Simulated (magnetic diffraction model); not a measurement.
## Solving a magnetic structure from powder neutron data: Ba3FeMoO7

Space group I4mm (no. 107), a = 4.2380 Å, c = 21.6130 Å.

```csv
site,atom,x,y,z
2a,Ba,0,0,0.4902
2a,Ba,0,0,0.3202
2a,Ba,1/2,1/2,0.1857
2a,Mo,0,0,0.0968
2a,Fe,1/2,1/2,0.3975
2a,O,0,0,0.0049
4b,O,0,1/2,0.1000
4b,O,1/2,0,0.4070
2a,O,0,0,0.1915
2a,O,1/2,1/2,0.3018
```

This is a made-up structure (elements placed in a structure type, unrelaxed), so the numbers test the method and describe no known phase.

Only Fe is taken to order (form factors of Fe2+); orders and moment sizes are assumed, and not adapted to the symmetry. Radiation: neutrons of λ = 1.909 Å, 8° to 50°; isotropic B of 0.69 Å² (Ba), 0.55 Å² (Mo), 0.63 Å² (Fe) and 1.05 Å² (O). Simulated constant-wavelength pattern: nuclear and magnetic terms add, the magnetic one as |2.695 fm × Σ f S⊥ exp(2πi Q·r) exp(−B s²)|², summed over all Q at one angle with the factor 1/(sin²θ cos θ). For collinear order S is the moment m, which repeats by lattice and centring translations R with the sign exp(−2πi k·R). Free-ion form factors, Sears's scattering lengths of 1992, no absorption; a label names one of the reflections at its angle. The strongest nuclear line in the range is 100, and lines under 0.2 are left out.

Above the ordering temperature:

| 2θ (°) | index | I |
| --- | --- | --- |
| 10.13 | (0 0 2) | 40.6 |
| 20.35 | (0 0 4) | 49.8 |
| 26.54 | (1 0 1) | 60.1 |
| 30.30 | (1 0 3) | 5.2 |
| 30.73 | (0 0 6) | 4.8 |
| 36.77 | (1 0 5) | 28.2 |
| 37.15 | (1 1 0) | 55.7 |
| 38.60 | (1 1 2) | 11.4 |
| 41.38 | (0 0 8) | 0.3 |
| 42.72 | (1 1 4) | 31.6 |
| 44.98 | (1 0 7) | 18.0 |
| 48.95 | (1 1 6) | 100.0 |

Below it (cell unchanged):

```csv
2θ (°),I
10.13,42.7
20.35,50.2
26.54,85.0
30.30,19.0
30.73,4.9
36.77,33.9
37.15,61.0
38.60,20.1
41.38,0.3
42.72,36.9
44.98,20.2
48.95,102.7
```

**Question.** Find the propagation vector, then choose among these models:
A. collinear moments along [100], 3.86 μB on Fe
B. collinear moments along [010], 3.86 μB on Fe
C. collinear moments along [101], 3.86 μB on Fe

No line moves, and magnetic intensity falls on nuclear lines such as the one at 26.54°, so the magnetic cell equals the chemical primitive cell: k = 0.

Magnetic intensity, observed (below minus above) and for each model:

| 2θ (°) | index | observed | A | B | C |
| --- | --- | --- | --- | --- | --- |
| 10.13 | (0 0 2) | 2.1 | 56.1 | 56.1 | 2.1 |
| 20.35 | (0 0 4) | 0.5 | 12.4 | 12.4 | 0.5 |
| 26.54 | (1 0 1) | 24.9 | 13.6 | 13.6 | 24.9 |
| 30.73 | (0 0 6) | 0.2 | 4.5 | 4.5 | 0.2 |
| 36.77 | (1 0 5) | 5.7 | 8.2 | 8.2 | 5.7 |
| 37.15 | (1 1 0) | 5.2 | 2.7 | 2.7 | 5.2 |
| 38.60 | (1 1 2) | 8.7 | 5.1 | 5.1 | 8.7 |
| 44.98 | (1 0 7) | 2.2 | 5.0 | 5.0 | 2.2 |

Model C matches.

The structure used: k = (0 0 0), collinear moments along [101], 3.86 μB on Fe.

[Logs are printed without paths, hosts, clocks, repeated set-up lines and the standing remarks that a program may print on its own settings, such as how far it seeks lower states.]
